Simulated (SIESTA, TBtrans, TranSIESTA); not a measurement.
# Transport through 3 layers of MgO(001) between Pd(100) leads (relaxed at zero bias, lead layers held), part 4 of 4

Which level of theory is enough for the transmission of 3 layers of MgO(001) between Pd(100) leads (relaxed at zero bias, lead layers held)? The current runs along the third cell vector; the first and last atoms are layers of the leads.

SIESTA 5.4.2, TranSIESTA 5.4.2 and TBtrans 5.4.2; PBE, numerical atomic orbitals (DZP), PseudoDojo norm-conserving files converted to PSML; other levels are named step by step (the session's first sound run).

So far, conductance (G₀): step 5 (transmission at zero bias) 0.00545; step 7 (case periodic cell) 0.00572; step 9 (case basis SZP, periodic cell) 0.0112; step 11 (LDA PseudoDojo norm-conserving, case functional LDA, periodic …) 0.00659.

In doubt: a PseudoDojo file used here is known to give poor structures and forces (step 13), which bears on pressures, cells, forces and phonons.

## 13. T(E) at 0 V

This step: PBE, numerical atomic orbitals (DZP), PseudoDojo norm-conserving files converted to PSML; Hamiltonian of the periodic cell between leads' self-energies (TBtrans 5.4.2).

TBT.fdf

```
TS.Voltage 0 eV
TBT.HS DEV.TSHS
%block TBT.k
  36 0 0 0.0
  0 36 0 0.0
  0 0 1 0.0
%endblock TBT.k
%block TBT.Contour.line
  from -0.62 eV to 0.62 eV
  delta 0.04 eV
  method mid-rule
%endblock TBT.Contour.line
TBT.T.Bulk true
TBT.DOS.Gf true
TBT.T.Eig 0
TBT.Elecs.Eta 0.0001 eV
%include DEV.fdf
```

Started as:

```
$ OMP_NUM_THREADS=1 mpirun -n 4 tbtrans TBT.fdf > dense.tbt0.out
```

The program printed:

```text
[set-up: chosen lines alone; mixer, timer, moment and ruler lines and repeats of a warning are left out throughout]
                           *  WELCOME TO TBtrans  *
reinit: Reading from file TBT.fdf
reinit: System Label: DEV
tbt: Number of transport k-points = 650
tbt: Electronic temperature (reference)             =  300.0000 K
tbt: No applied bias
tbt:           >> Electrodes <<
tbt: >> Left
tbt:   Chemical shift                               =    0.000000 eV
tbt:   Electronic temperature                       =  300.000000 K
[...]
tbt:   Chemical shift                               =    0.000000 eV
tbt:   Electronic temperature                       =  300.000000 K
tbt:   Electrode self-energy imaginary Eta          =  0.1000E-03 eV
ts:              >> TBtrans contour <<
 Left principal cell is perfect!
 Right principal cell is perfect!
Region (11): [A]-device
  [ 5 -- 15 ]
  [ 1 -- 4 ]
  [ 16 -- 19 ]
  [ 12 -- 15 ]
Region (3): [TRI] device region
tbt: [memory] sum of electrode and sparse: 7.535 MB
tbt: Estimated file size of DEV.TBT.nc: 24.315 MB
[...]
Currents (ensure entire Fermi function window):
Left -> Right, V [V] / I [A]:  0.00000     V /  0.00000     A
Left -> Right, V [V] / P [W]:  0.00000     V /  0.00000     W
```

It took 4.3 min on 4 MPI ranks of Arm Neoverse V1, shared host; peak memory 0.22 GiB.

One spin. Table of transmission by energy, zero at the Fermi level:

```tsv
energy (eV)	transmission
-0.600	0.00352
-0.560	0.00455
-0.480	0.00398
-0.440	0.00405
-0.360	0.00527
-0.320	0.00542
-0.240	0.00581
-0.200	0.00687
-0.160	0.00833
-0.080	0.0137
-0.040	0.0144
0.000	0.00800
0.040	0.00519
0.080	0.00475
0.160	0.00470
0.200	0.00488
0.240	0.00505
0.320	0.00543
0.360	0.00558
0.440	0.00591
0.480	0.00607
0.560	0.00639
0.600	0.00655
```

The conductance is 0.00883 G0, 1.6 times that of the case PBE, DZP. That is a thermal mean; T at the Fermi level itself gives 0.00800 G0, and T(E) is not smooth near it. Per area that is a resistance of 0.113 Ω µm².

## 14. The ladder of levels

This step: transmission of one junction over levels of basis, functional and code, with cost (SIESTA post-processed).

The levels are set side by side. They share one geometry, unless a row names other leads, so they differ by the settings that each row names.

Times from shared hosts. Ladder, by row:

```tsv
level	program	T at E_F, sum over listed spins	conductance (G0)	r.m.s. of T(E) from the first row	core-minutes, all zero-bias steps
PBE, DZP	TBtrans	0.005122	0.005454	0	42.61
periodic cell	TBtrans	0.00503	0.005724	0.001815	19.2
basis SZP, periodic cell	TBtrans	0.008867	0.01125	0.004772	8.46
functional LDA, periodic cell	TBtrans	0.007138	0.006594	0.001858	17.91
periodic cell, transverse k mesh 36×36	TBtrans	0.008004	0.008828	0.002613	31.78
```

1e-10 stands for smaller values and for energies where a level's lead has no channel. Table of transmission by energy, zero at the Fermi level:

```tsv
energy (eV)	PBE, DZP	periodic cell	basis SZP, periodic cell	functional LDA, periodic cell	periodic cell, transverse k mesh …
-0.600	0.00332	0.00317	0.00608	0.00328	0.00352
-0.520	0.00360	0.00376	0.00690	0.00409	0.00373
-0.480	0.00427	0.00489	0.00642	0.00516	0.00398
-0.440	0.00441	0.00392	0.00659	0.00359	0.00405
-0.360	0.00433	0.00447	0.00773	0.00432	0.00527
-0.320	0.00656	0.00522	0.0133	0.00561	0.00542
-0.280	0.00457	0.00467	0.00929	0.00494	0.00521
-0.240	0.00586	0.00638	0.00968	0.00511	0.00581
-0.200	0.00496	0.00507	0.0121	0.00524	0.00687
-0.160	0.0175	0.00784	0.0164	0.00807	0.00833
-0.120	0.00643	0.00739	0.0169	0.00757	0.0102
-0.040	0.00725	0.00772	0.0229	0.00811	0.0144
0.000	0.00512	0.00503	0.00887	0.00714	0.00800
0.040	0.00404	0.00418	0.00490	0.00426	0.00519
0.120	0.00435	0.00452	0.00465	0.00460	0.00451
0.200	0.00466	0.00489	0.00495	0.00499	0.00488
0.240	0.00482	0.00506	0.00511	0.00517	0.00505
0.280	0.00497	0.00523	0.00527	0.00535	0.00523
0.360	0.00527	0.00557	0.00557	0.00572	0.00558
0.440	0.00558	0.00591	0.00585	0.00605	0.00591
0.480	0.00573	0.00607	0.00599	0.00623	0.00607
0.520	0.00589	0.00623	0.00615	0.00638	0.00623
0.600	0.00621	0.00654	0.00644	0.00683	0.00655
```

## 15. Summary of results

| Property | Result |
| --- | --- |
| conductance, PBE, DZP | 0.00545 G₀ |
| conductance, periodic cell | 0.00572 G₀ |
| conductance, basis SZP, periodic cell | 0.0112 G₀ |
| conductance, functional LDA, periodic cell | 0.00659 G₀ |
| conductance, periodic cell, transverse k mesh 36×36 | 0.00883 G₀ |
| largest force component left on a free atom in the relaxation shown, at its settings | 0.0768 eV/Å |

The conductance is 0.00545 G0 by PBE, DZP and spans 0.00545 (PBE, DZP) to 0.0112 G0 (basis SZP, periodic cell) over the 5 levels of the ladder counted here; side tests aren't counted. So the choice decides the result. In the case PBE, DZP the junction passes 0.33 % of what the lead's channels allow, which is tunnelling. Among rungs that give a conductance the cost spans 8.5 to 43 core-minutes on shared hosts, where costs within about 30 % count as alike and the number of cycles enters too; among the ladder's rungs the cheapest within 10 % of the conductance by PBE, DZP is periodic cell, a match at the Fermi level that need not hold over the whole curve. In the case basis SZP, periodic cell T(E) doesn't run one way near the Fermi level; it lies from 0.0047 to 0.023 within 0.08 eV. T(E) is not on one transverse mesh throughout (18×18 and 36×36), so differences between cases hold the meshes' errors too. TranSIESTA warns that the electrodes have fewer than the 20 k-points along the current that it recommends. The first level has open boundaries; rungs on a periodic cell are best compared with each other, since against an open run the change of boundary enters too. The barrier is strained to the lead's lattice, with one termination and registry; semilocal functionals give it too small a gap. Of the session's 17 records, 4 are not shown: repeated electrode runs and relaxations, cycles of the same form as earlier ones, some side tests of settings, or summaries that rest on unsound runs.

[Logs are printed without paths, hosts, clocks, repeated set-up lines and the standing remarks that a program may print on its own settings, such as how far it seeks lower states.]

[Hosts, paths, dates, database ids (printed as entryN), source tags and the programs' standing remarks are cut or masked in the printed files.]

[The hand estimate by Mott's formula is printed only where it lies within 25 % of the full integral.]
